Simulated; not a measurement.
# 2H-ScCl2 monolayer in a perpendicular field, part 2 of 3

Wanted: the out-of-plane response of the 2H-ScCl2 monolayer. A positive field points along +c.

Plane-wave DFT, PBE-D3(BJ), built-in PAW.

So far. Step 2 (Relaxation): The lattice constant a goes from 3.499 to 3.479 Å.

## (3) Atoms held, field 0

A sawtooth potential applies the field, turning back in the middle of the vacuum. With the dipole correction the typed value is the field outside the slab. The induced dipole is small, so the SCF threshold is tight.

The cell differs from the one that the last finished run ended in (c 37.845 → 21.259 Å).

File input.yaml:

```yaml
crystal:
  lattice:
    - [3.4792177742, 0.0, 0.0]
    - [-1.7396088871, 3.0130909777, 0.0]
    - [0.0, 0.0, 21.2589735862]
  atoms:
    - { symbol: Cl, position: [0.3333333333, 0.6666666667, 0.4233506365], spin: 0.01 }
    - { symbol: Sc, position: [0.0, 0.0, 0.5], spin: 0.51 }
    - { symbol: Cl, position: [0.3333333333, 0.6666666667, 0.5766493635], spin: 0.01 }
magnetization:
  spin_polarized: true
kpoints:
  mp_grid: { grid: [18, 18, 1] }
  band_path:
    path: [[0, 0, 0], [0.5, 0, 0], [0.33333333, 0.33333333, 0], [0, 0, 0]]
    npoints: 16
hamiltonian:
  xc: pbe
  dispersion: d3bj
scf:
  occupations: { method: fermi_dirac, width: 0.05 }
  convergence: { dr2_threshold: 1.0e-10 }
efield:
  axis: 3
  dipole_correction: true
  ramp_position: 0.97
  ramp_width: 0.06
  amplitude: 0
output:
  dos: { projected: true, e_range: [-6, 5] }
  bader: true
  write_potential: true
  write_density: true
  volumetric_format: npy
  elf: true
```

On the command line:

```sh
$ dft run input.yaml --threads 2 --pin off --max-ram 3072MiB --backend cpu --events-out ev --progress --plain --runs-dir out
```

Numbers of over 12 decimals in the logs are rounded to 6 here.

Output:

```text
[...]
Crystal: 3 atoms, lattice volume = 222.862 Å³
Basis set: ecut = 420 eV, 4325 PW (Γ)
Bands: 17, of which v1, the nominal top of the filled ones, is band 13 counted from 1 (12 counted from 0)
Symmetry: 6 space group operations
k-points: 37 of 324 (time reversal used)
[...]
Starting moments: Σ|m| = 0.53 μB on 3 of 3 sites
[...]
SCF iter   1: F=—  HF=-4300.104553 eV  |F-HF|=—  |Δ(HF+E_count)|=         —  Δρ=8.04e-3 (↑8.04e-3 ↓7.77e-3)  dr2=9.52e-1  dr2_m=3.84e-2  M=0.238 μB ∫|m|=0.248 μB  β_m=0.54  ethr=3.10e-3  p=0.000 e·Å  D=2.04e-14 V/Å  ΔV_dip=-0.00 eV  dr2_dipole=2.17e-10  V_vac-E_F(+/−)=5.00/5.00 eV  ⟨swp⟩=7.8  Hψ=7762  notcnv=0
[...]
efield: sawtooth ramp at fractional position 0.9700 (set: `efield.ramp_position`, or a place that a band, a saddle search or an elastic batch's reference lends), width 0.0600; the density the first Hamiltonian is built on has a dipole p = 0.000 e·Å; the dipole correction subtracts the counter field D = 2.04e-14 V/Å, which shifts the + side's vacuum level by -0.00 eV against the − side's; the planar-averaged density in the ramp window peaks in size at 7.0e-7 e/Å³
[...]
SCF iter   2: F=—  HF=-4300.536940 eV  |F-HF|=—  |Δ(HF+E_count)|=   4.32e-1  Δρ=4.39e-3 (↑4.39e-3 ↓3.79e-3)  dr2=2.32e-1  dr2_m=5.96e-3  M=0.299 μB ∫|m|=0.305 μB  β_m=0.44  ethr=3.10e-3  p=0.000 e·Å  D=1.21e-5 V/Å  ΔV_dip=-0.00 eV  dr2_dipole=7.85e-10  V_vac-E_F(+/−)=4.45/4.45 eV  ⟨swp⟩=2.2  Hψ=2127  notcnv=0
density mixer auto → msr1: a metal under ldos (density of states about μ 0.83 of a free-electron gas's, 12 screened modes)
SCF iter   3: F=—  HF=-4301.009795 eV  |F-HF|=—  |Δ(HF+E_count)|=   4.73e-1  Δρ=2.86e-3 (↑2.29e-3 ↓2.86e-3)  dr2=2.37e-2  dr2_m=7.44e-3  M=0.489 μB ∫|m|=0.495 μB  β_m=0.72  ethr=9.27e-4  p=0.000 e·Å  D=1.67e-5 V/Å  ΔV_dip=-0.00 eV  dr2_dipole=2.26e-9  V_vac-E_F(+/−)=4.01/4.01 eV  ⟨swp⟩=2.0  Hψ=2110  notcnv=0
[...]
SCF iter  14: F=-4301.143359 eV  HF=-4301.143359 eV  |F-HF|=1.82e-11  |Δ(HF+E_count)|=  4.13e-10  Δρ=3.99e-8 (↑3.99e-8 ↓2.90e-8)  dr2=1.00e-11  dr2_m=9.34e-13  M=0.984 μB ∫|m|=1.017 μB  ethr=1.00e-12  p=-0.000 e·Å  D=-1.22e-7 V/Å  ΔV_dip=0.00 eV  dr2_dipole=4.18e-14  V_vac-E_F(+/−)=4.12/4.12 eV  ⟨swp⟩=1.8  Hψ=4161  notcnv=0
SCF 1 converged in 14 iterations: F = -4301.143359 eV  dr2 = 1.00e-11
[...]
NSCF: frozen V_eff on 49 k-points
efield: sawtooth ramp at fractional position 0.9700 (kept from the solve that this one continues, or follows in the run), width 0.0600; the density the first Hamiltonian is built on has a dipole p = -0.000 e·Å; the dipole correction subtracts the counter field D = -1.22e-7 V/Å, which shifts the + side's vacuum level by +0.00 eV against the − side's; the planar-averaged density in the ramp window peaks in size at 8.1e-7 e/Å³
SCF converged after 14 iterations
Magnetization: 0.9836 μB (12.9918 up, 12.0082 down)
Absolute magnetization: 1.0157 μB (∫|ρ↑−ρ↓|, with the PAW one-centre terms)
[...]
Per-site moments (μB) at R_I (Å): [(0.014915, 1.066950), (0.509236, 1.066950), (0.014915, 1.066950)]
Free energy (F): -4301.143359 eV
[...]
Internal energy: -4301.140491 eV  (E = F + TS)
E sigma→0 (E₀):  -4301.141925 eV
Entropy (-TS):   -0.002868 eV (-0.956 meV/atom)
Fermi energy:    -0.581486 eV
Dipole field:    D = 0.000000 V/Å  (p = 0.000000 e·Å, saw-weighted, corrected)
Work function:   Φ+ = 4.1151 eV   Φ− = 4.1151 eV
Levels:          The Fermi level and band energies are counted from a zero that moves with the ramp; work functions are not
[...]
--- Band table (eV; the first three rows and the last of 74) ---
  k-point 0 ↑: bands = [... 9 lower, -5.0833, -4.7369, -4.7369, -0.6100, 0.4375, 0.4375, 1.0328, 1.0328]
  k-point 1 ↑: bands = [... 9 lower, -5.0858, -4.8039, -4.7667, -0.6409, 0.4352, 0.4548, 1.0174, 1.0667]
  k-point 2 ↑: bands = [... 9 lower, -5.0934, -4.9723, -4.8499, -0.7378, 0.4487, 0.5085, 0.9988, 1.1605]
  k-point 36 ↓: bands = [... 9 lower, -6.4341, -6.0772, -5.1874, 0.3085, 1.5545, 1.8591, 2.2437, 2.3240]
--- Bader charges: 3 sites ---
  site symbol  charge [e]  shift [e]    m [muB]
     0     Cl     -0.7454     0.0003     0.1222
     1     Sc      1.4908     0.0005     0.7392
     2     Cl     -0.7454     0.0003     0.1222
  estimated error of the sums over rays = 3.7e-4 e
```

Elapsed: 18 s, on 2 threads of Intel Xeon 6975P-C (Granite Rapids), shared host; peak memory 0.73 GiB; 36 s of CPU time.

Numbers from this step:

```yaml
energy_at_zero_smearing: -4301.1419 eV
total_moment: 0.9836 μB
site_moments: 0.01492, 0.5092, 0.01492 μB
dipole_along_the_normal: 1.71e-7 e·Å
gap_along_the_path: 0.129 eV
ionisation_energy_upper_face: 4.144 eV
electron_affinity_upper_face: 4.015 eV
gap_the_smaller_of_path_and_mesh: 0.1290 eV
```

Running mean over a fixed 2.5 Å (it still follows the layers) of the planar mean; the ramp of the sawtooth is left out. Table of electron's electrostatic potential energy less the Fermi level by z:

```
z (Å)  electron's electrostatic potential energy less the Fermi level (eV)
 2.95                                                                 4.12
 3.40                                                                 4.12
 3.84                                                                 4.12
 4.13                                                                 4.12
 4.58                                                                 4.11
 5.02                                                                 4.11
 5.46                                                                 4.11
 5.91                                                                 4.11
 6.20                                                                 4.09
 6.64                                                                 4.00
 7.09                                                                 3.57
 7.53                                                                 2.12
 7.97                                                              -0.0159
 8.42                                                                -1.86
 8.71                                                                -2.89
 9.15                                                                -5.03
 9.60                                                                -7.51
10.04                                                                -8.29
10.48                                                                -7.75
10.78                                                                -7.75
11.22                                                                -8.29
11.66                                                                -7.51
12.11                                                                -5.03
12.55                                                                -2.89
12.84                                                                -1.86
13.29                                                              -0.0159
13.73                                                                 2.12
14.17                                                                 3.57
14.62                                                                 4.00
15.06                                                                 4.09
15.35                                                                 4.11
15.80                                                                 4.11
16.24                                                                 4.11
16.68                                                                 4.11
17.13                                                                 4.12
17.42                                                                 4.12
17.86                                                                 4.12
18.31                                                                 4.12
```

The density of states has structure finer than the step of the table below, so its rows give means over 0.25 eV, whole bins alone (the curve runs from -6 to 1.31 eV). Peaks (eV: height): total -4.620: 26.9, 0.420: 3.26; up -4.620: 23.4, 1.030: 3.03; down -5.920: 5.22, -4.590: 12.6, 0.420: 3.26.

The density of states by energy, zero at the Fermi level of the run, which the smearing sets inside the gap; means over each step; values in states/eV a cell:

```
energy (eV)   total     up     down
      -5.75    1.82  0.838    0.978
      -5.50    2.26   1.20     1.06
      -5.25    3.23   1.65     1.58
      -5.00    4.72   2.38     2.34
      -4.75    6.05   3.65     2.41
      -4.50    10.3   4.91     5.41
      -4.25    1.30  0.567    0.730
      -4.00  0.0122      0   0.0122
      -3.75       0      0        0
      -3.50       0      0        0
      -3.25       0      0        0
      -3.00       0      0        0
      -2.75       0      0        0
      -2.50       0      0        0
      -2.25       0      0        0
      -2.00       0      0        0
      -1.75       0      0        0
      -1.50       0      0        0
      -1.25       0      0        0
      -1.00   0.345  0.345        0
      -0.75    1.66   1.66        0
      -0.50    1.28   1.28        0
      -0.25   0.584  0.584        0
       0.00   0.218  0.129   0.0893
       0.25    1.44      0     1.44
       0.50    1.67      0     1.67
       0.75   0.796      0    0.796
       1.00   0.902  0.896  0.00588
```

Projected DOS per atom over height of the atomic layer and energy from the Fermi level. Layers: Cl Sc Cl from below.

Ten even steps from '0' (0.00 states/eV) to '9' (4.35 states/eV), each cell a mean:
```
020
010
030
010
000
020
010
000
000
000
000
000
000
000
000
000
000
919
515
303
202
303
```
Columns: height of the atomic layer (Å) from 9 to 12.3; rows upwards: energy from the Fermi level (eV) from -5.96 to 1.24.

Projected DOS per atom, spin up over height of the atomic layer and energy from the Fermi level. Layers: Cl Sc Cl from below.

Values in states/eV, 22 rows by 3 columns, each cell a mean:
```
0.10 1.14 0.10
0.00 0.00 0.00
0.00 0.00 0.00
0.00 0.02 0.00
0.03 0.43 0.03
0.06 1.30 0.06
0.04 0.83 0.04
0.00 0.00 0.00
0.00 0.00 0.00
0.00 0.00 0.00
0.00 0.00 0.00
0.00 0.00 0.00
0.00 0.00 0.00
0.00 0.00 0.00
0.00 0.00 0.00
0.00 0.00 0.00
0.16 0.03 0.16
2.08 0.28 2.08
1.15 0.22 1.15
0.82 0.18 0.82
0.53 0.09 0.53
0.56 0.14 0.56
```
Columns: height of the atomic layer (Å) from 9 to 12.3; rows upwards: energy from the Fermi level (eV) from -5.96 to 1.24.

Projected DOS per atom, spin down over height of the atomic layer and energy from the Fermi level. Layers: Cl Sc Cl from below.

Ten even steps from '0' (0.00 states/eV) to '9' (2.27 states/eV), each cell a mean:
```
000
020
060
020
000
000
000
000
000
000
000
000
000
000
000
000
000
919
404
303
202
414
```
Columns: height of the atomic layer (Å) from 9 to 12.3; rows upwards: energy from the Fermi level (eV) from -5.96 to 1.24.

Deep bands are left out, so band numbers here count from the lowest band kept and differ from the log's. Electronic bands along the path, in eV, zero at the Fermi level of the run, which the smearing sets inside the gap; # counts the bands kept:

```
  point  up #7  up #8  up #9  up #10  down #7  down #8  down #9  down #10
      Γ  -0.03   1.02   1.02    1.61     0.83     1.68     1.68      1.87
halfway  -0.60   1.29   1.40    1.72     0.42     1.95     1.98      2.08
      M  -0.95   1.95   2.03    2.10     0.10     2.38     2.68      2.71
halfway  -0.61   1.61   2.16    2.28     0.46     2.42     2.53      2.67
      K  -0.22   1.31   2.19    2.22     0.89     2.14     2.44      2.83
halfway  -0.60   1.16   1.70    1.83     0.44     1.81     2.08      2.40
      Γ  -0.03   1.02   1.02    1.61     0.83     1.68     1.68      1.87
```

Spin density in the ca plane at fractional y = 0.667, with atoms of Cl within 0.2 Å of it.

Ten even steps from '0' (-0.009 e/Å³) to '9' (0.087 e/Å³), each cell a mean:
```
00000000000000000011112597311110000000000000
00000000000000000011112698411110000000000000
00000000000000000011112476311111000000000000
00000000000000000111111233211111100000000000
00000000000000001111000111100111100000000000
00000000000000001121000010000121110000000000
00000000000000001111000011000111110000000000
00000000000000001111101122100111100000000000
00000000000000000111111354211111000000000000
```
Columns run along c (16.0 Å, from fractional 0.09 to 0.84 of the cell), rows up along a (3.5 Å). Atoms in or near the plane, at fractional coordinates: Cl at (0.42, 0.33), Cl at (0.58, 0.33).

Electrostatic potential energy in the ca plane at fractional y = 0.667, with atoms of Cl within 0.2 Å of it. With pseudopotentials it is smooth inside the atoms' cores, unlike the true potential.

Ten even steps from '0' (-47 eV) to '9' (4 eV), each cell a mean:
```
99999999999999999999998777889999999999999999
99999999999999999999998777889999999999999999
99999999999999999999998877889999999999999999
99999999999999999987678888887679999999999999
99999999999999999851027899851027999999999999
99999999999999999820005899720005999999999999
99999999999999999830006899830016999999999999
99999999999999999974358888874358999999999999
99999999999999999998888888888899999999999999
```
Columns run along c (16.0 Å, from fractional 0.09 to 0.84 of the cell; values clipped at the 3rd and 97th percentile), rows up along a (3.5 Å). Atoms in or near the plane, at fractional coordinates: Cl at (0.42, 0.33), Cl at (0.58, 0.33).

ELF in the ca plane at fractional y = 0.667, with atoms of Cl within 0.2 Å of it. It is the smooth field of the valence electrons, not physical close to the nuclei.

Ten even steps from '0' (0.00) to '9' (0.90), each cell a mean:
```
00000000000000000012220121012221000000000000
00000000000000000000000122000000000000000000
00000000000000001346651011135654200000000000
00000000000000025799996201489998631000000000
00000000000000147999898512798899852000000000
00000000000000248996378513885489963100000000
00000000000000247997689513797699963100000000
00000000000000136899998312699999742000000000
00000000000000013578874100268886420000000000
```
Columns run along c (16.0 Å, from fractional 0.09 to 0.84 of the cell), rows up along a (3.5 Å). Atoms in or near the plane, at fractional coordinates: Cl at (0.42, 0.33), Cl at (0.58, 0.33).

The gap is 0.13 eV, with the valence edge 4.14 eV and the conduction edge 4.01 eV under the upper vacuum level.

## (4) Atoms held, field 0.1 V/Å

input.yaml: that of step 3 with these lines changed.

```diff
@@ -27,6 +27,4 @@
   ramp_width: 0.06
-  amplitude: 0
+  amplitude: 0.1
 output:
-  dos: { projected: true, e_range: [-6, 5] }
-  bader: true
   write_potential: true
@@ -34,2 +32 @@
   volumetric_format: npy
-  elf: true
```

Output:

```text
[...]
Crystal: 3 atoms, lattice volume = 222.862 Å³
Basis set: ecut = 420 eV, 4325 PW (Γ)
Bands: 17, of which v1, the nominal top of the filled ones, is band 13 counted from 1 (12 counted from 0)
Symmetry: 6 space group operations
k-points: 37 of 324 (time reversal used)
[...]
Starting moments: Σ|m| = 0.53 μB on 3 of 3 sites
[...]
k-point 0 ↑: bands = [... 9 lower, -5.0853, -4.7356, -4.7356, -0.6104, 0.4372, 0.4372, 1.0325, 1.0325]
  k-point 1 ↑: bands = [... 9 lower, -5.0879, -4.8028, -4.7652, -0.6413, 0.4348, 0.4545, 1.0170, 1.0664]
  k-point 2 ↑: bands = [... 9 lower, -5.0962, -4.9717, -4.8478, -0.7382, 0.4482, 0.5082, 0.9983, 1.1602]
  k-point 36 ↓: bands = [... 9 lower, -6.4351, -6.0764, -5.1870, 0.3081, 1.5542, 1.8587, 2.2432, 2.3239]
[key lines of the parts left out:]
SCF converged after 14 iterations
Magnetization: 0.9836 μB (12.9918 up, 12.0082 down)
Free energy (F): -4301.144659 eV
Fermi energy:    -0.581846 eV
Dipole field:    D = 0.021115 V/Å  (p = 0.026006 e·Å, saw-weighted, corrected)
```

The job ended after 13 s (2 threads; peak memory 0.75 GiB).

The dipole is 0.0260 e·Å, and the gap 0.129 eV.

## (5) Atoms held, field -0.1 V/Å

input.yaml: that of step 4 with these lines changed.

```diff
@@ -27,3 +27,3 @@
   ramp_width: 0.06
-  amplitude: 0.1
+  amplitude: -0.1
 output:
```

Output:

```text
[...]
Crystal: 3 atoms, lattice volume = 222.862 Å³
Basis set: ecut = 420 eV, 4325 PW (Γ)
Bands: 17, of which v1, the nominal top of the filled ones, is band 13 counted from 1 (12 counted from 0)
Symmetry: 6 space group operations
k-points: 37 of 324 (time reversal used)
[...]
Starting moments: Σ|m| = 0.53 μB on 3 of 3 sites
[...]
k-point 0 ↑: bands = [... 9 lower, -5.0853, -4.7356, -4.7356, -0.6104, 0.4372, 0.4372, 1.0325, 1.0325]
  k-point 1 ↑: bands = [... 9 lower, -5.0879, -4.8028, -4.7652, -0.6413, 0.4348, 0.4544, 1.0170, 1.0664]
  k-point 2 ↑: bands = [... 9 lower, -5.0962, -4.9717, -4.8478, -0.7382, 0.4482, 0.5082, 0.9983, 1.1602]
  k-point 36 ↓: bands = [... 9 lower, -6.4351, -6.0764, -5.1870, 0.3081, 1.5542, 1.8587, 2.2432, 2.3239]
[key lines of the parts left out:]
SCF converged after 14 iterations
Magnetization: 0.9836 μB (12.9918 up, 12.0082 down)
Free energy (F): -4301.144659 eV
Fermi energy:    -0.581848 eV
Dipole field:    D = -0.021115 V/Å  (p = -0.026006 e·Å, saw-weighted, corrected)
```

Elapsed: 12 s, on 2 threads; peak memory 0.75 GiB; 24 s of CPU time.

The dipole is -0.0260 e·Å, and the gap 0.129 eV.

## (6) Single point, field 0.5 V/Å

input.yaml: that of step 5 with these lines changed.

```diff
@@ -27,3 +27,3 @@
   ramp_width: 0.06
-  amplitude: -0.1
+  amplitude: 0.5
 output:
```

Output:

```text
[...]
Crystal: 3 atoms, lattice volume = 222.862 Å³
Basis set: ecut = 420 eV, 4325 PW (Γ)
Bands: 17, of which v1, the nominal top of the filled ones, is band 13 counted from 1 (12 counted from 0)
Symmetry: 6 space group operations
k-points: 37 of 324 (time reversal used)
[...]
Starting moments: Σ|m| = 0.53 μB on 3 of 3 sites
[...]
k-point 0 ↑: bands = [... 9 lower, -5.1303, -4.7083, -4.7083, -0.6216, 0.4295, 0.4295, 1.0244, 1.0244]
  k-point 1 ↑: bands = [... 9 lower, -5.1355, -4.7793, -4.7352, -0.6517, 0.4251, 0.4468, 1.0043, 1.0583]
  k-point 2 ↑: bands = [... 9 lower, -5.1528, -4.9580, -4.8087, -0.7471, 0.4348, 0.5004, 0.9831, 1.1522]
  k-point 36 ↓: bands = [... 9 lower, -6.4599, -6.0593, -5.1795, 0.2997, 1.5458, 1.8485, 2.2303, 2.3196]
[key lines of the parts left out:]
SCF converged after 13 iterations
Magnetization: 0.9838 μB (12.9919 up, 12.0081 down)
Free energy (F): -4301.175890 eV
Fermi energy:    -0.590993 eV
Dipole field:    D = 0.105752 V/Å  (p = 0.130246 e·Å, saw-weighted, corrected)
```

The job ended after 13 s (2 threads; peak memory 0.75 GiB; 25 s of CPU time).

The dipole is 0.130 e·Å, and the gap 0.132 eV.

## (7) Single point, field -0.3 V/Å

input.yaml: that of step 6 with these lines changed.

```diff
@@ -27,4 +27,6 @@
   ramp_width: 0.06
-  amplitude: 0.5
+  amplitude: -0.3
 output:
+  dos: { projected: true, e_range: [-6, 5] }
+  bader: true
   write_potential: true
@@ -32 +34,2 @@
   volumetric_format: npy
+  elf: true
```

Output:

```text
[...]
Crystal: 3 atoms, lattice volume = 222.862 Å³
Basis set: ecut = 420 eV, 4325 PW (Γ)
Bands: 17, of which v1, the nominal top of the filled ones, is band 13 counted from 1 (12 counted from 0)
Symmetry: 6 space group operations
k-points: 37 of 324 (time reversal used)
[...]
Starting moments: Σ|m| = 0.53 μB on 3 of 3 sites
[...]
k-point 36 ↓: bands = [... 9 lower, -6.4434, -6.0704, -5.1844, 0.3054, 1.5515, 1.8554, 2.2389, 2.3226]
--- Bader charges: 3 sites ---
  site symbol  charge [e]  shift [e]    m [muB]
     0     Cl     -0.7351     0.0003     0.1206
     1     Sc      1.4907     0.0005     0.7391
     2     Cl     -0.7555     0.0003     0.1240
  estimated error of the sums over rays = 3.9e-4 e
[key lines of the parts left out:]
SCF converged after 14 iterations
Magnetization: 0.9837 μB (12.9918 up, 12.0082 down)
Free energy (F): -4301.155064 eV
Fermi energy:    -0.584767 eV
Dipole field:    D = -0.063377 V/Å  (p = -0.078056 e·Å, saw-weighted, corrected)
```

The job ended after 19 s (2 threads; peak memory 0.75 GiB).

The dipole is -0.0781 e·Å, and the gap 0.130 eV.

(Continued in part 3 of 3.)

[Logs are printed without paths, hosts, clocks, repeated set-up lines and the standing remarks that a program may print on its own settings, such as how far it seeks lower states.]

[Hosts, paths, dates, database ids (printed as entryN), source tags and the programs' standing remarks are cut or masked in the printed files.]

[Maps of the electrostatic potential energy from the program leave out the sawtooth potential of an applied field or a dipole correction, so their vacuum need not be flat; planar profiles and work functions include it.]
